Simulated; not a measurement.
### Random alloy of the zinc-blende GaAs-AlAs line, x = 0.25 (64 atoms): geometry optimisation

The cell holds 64 atoms: 24 Ga, 32 As and 8 Al. Cell: a = 11.488 Å, b = 11.489 Å, c = 11.489 Å, α = 90.0°, β = 90.0°, γ = 90.0°. It derives from GaAs (zinc-blende GaAs-AlAs) and AlAs, repeated 2×2×2. zinc-blende GaAs-AlAs: 64 atoms, 8 of 32 Ga sites given to Al at random, cell and internal coordinates interpolated linearly between the end members (Vegard's rule), displaced by a Gaussian of 0.02 Å. Lattice constants are starting values near those of PBE; then relaxed.

| Property | Result |
| --- | --- |
| method | Kohn-Sham DFT, PBE, PAW (set soft_2), plane waves (and 3 further levels or steps) |
| program | unnamed code |
| settings of one run | cutoff 420 eV, 1×1×1 k-mesh, Fermi-Dirac occupations, smearing width 0.025 eV, threads 4, repeats 1×1×1, PAW set soft 2 |
| cost | 7 runs, 43 min in all on 4 threads of Intel Xeon at 2.50GHz (Skylake/Cascade Lake), shared host (the runs of this entry) |
| notes | One k-point samples the zone, so gaps and level spacings can miss the band edges. Filled and empty levels are parted by 0.505 eV (at Γ alone); a semilocal functional tends to put such gaps too low. The host structure and its lattice constant were typed by rule, without a check against the phase diagram. Only the Γ point is sampled in the main run, in a cell whose shortest periodic width is 11 Å. |
| energy change in the relaxation | -5.108 meV/atom |
| r.m.s. displacement | 0.032 Å |
| largest displacement | 0.06 Å |
| free energy per atom | -3914.1854 eV/atom |
| density | 4.694 g/cm³ |
| pressure | 0.01037 GPa |
| r.m.s. force component | 0.00191 eV/Å |
| spacing of highest filled and lowest empty level | 0.5047 eV |
| wall time of the 7 DFT runs | 43 min |

Relaxation lowers the energy by 5.11 meV/atom and moves atoms by 0.032 Å r.m.s.; the r.m.s. force component goes from 0.22 to 0.0019 eV/Å. Displacements are taken in the final cell, so they leave out its strain. By the final cutoffs no bond was broken or made. The cell shrank by 0.0 % in volume.

### Relaxing random alloy of the zinc-blende GaAs-AlAs line, x = 0.625 (64 atoms)

The cell holds 64 atoms: 12 Ga, 32 As and 20 Al. Its edges and angles: a = 11.480 Å, b = 11.479 Å, c = 11.478 Å, α = 90.0°, β = 90.0°, γ = 90.0°. It derives from GaAs (zinc-blende GaAs-AlAs) and AlAs, repeated 2×2×2. zinc-blende GaAs-AlAs: 64 atoms, 20 of 32 Ga sites given to Al at random, cell and internal coordinates interpolated linearly between the end members (Vegard's rule), displaced by a Gaussian of 0.02 Å. Lattice constants are starting values near those of PBE; then relaxed.

* method: Kohn-Sham DFT, PBE, PAW (set soft_2), plane waves (and 3 further levels or steps)
* program: unnamed code
* settings of one run: cutoff 420 eV, 1×1×1 k-mesh, Fermi-Dirac occupations, smearing width 0.025 eV, threads 4, repeats 1×1×1, PAW set soft 2
* cost: 7 runs, 38 min in all on 4 threads of Intel Xeon at 2.50GHz (Skylake/Cascade Lake), shared host (the runs of this entry)
* notes: One k-point samples the zone, so gaps and level spacings can miss the band edges. Filled and empty levels are parted by 1.02 eV (at Γ alone); a semilocal functional tends to put such gaps too low. The host structure and its lattice constant were typed by rule, without a check against the phase diagram. Only the Γ point is sampled in the main run, in a cell whose shortest periodic width is 11 Å.
* energy change in the relaxation: -5.294 meV/atom
* r.m.s. displacement: 0.033 Å
* largest displacement: 0.07 Å
* free energy per atom: -3305.7152 eV/atom
* density: 4.143 g/cm³
* pressure: 0.01037 GPa
* r.m.s. force component: 0.00243 eV/Å
* spacing of highest filled and lowest empty level: 1.023 eV
* wall time of the 7 DFT runs: 38 min

Relaxation lowers the energy by 5.29 meV/atom and moves atoms by 0.033 Å r.m.s.; the r.m.s. force component goes from 0.22 to 0.0024 eV/Å. Displacements are taken in the final cell, so they leave out its strain. By the final cutoffs no bond was broken or made. The cell grew by 0.1 % in volume.

[Hosts, paths, dates, database ids (printed as entryN), source tags and the programs' standing remarks are cut or masked in the printed files.]
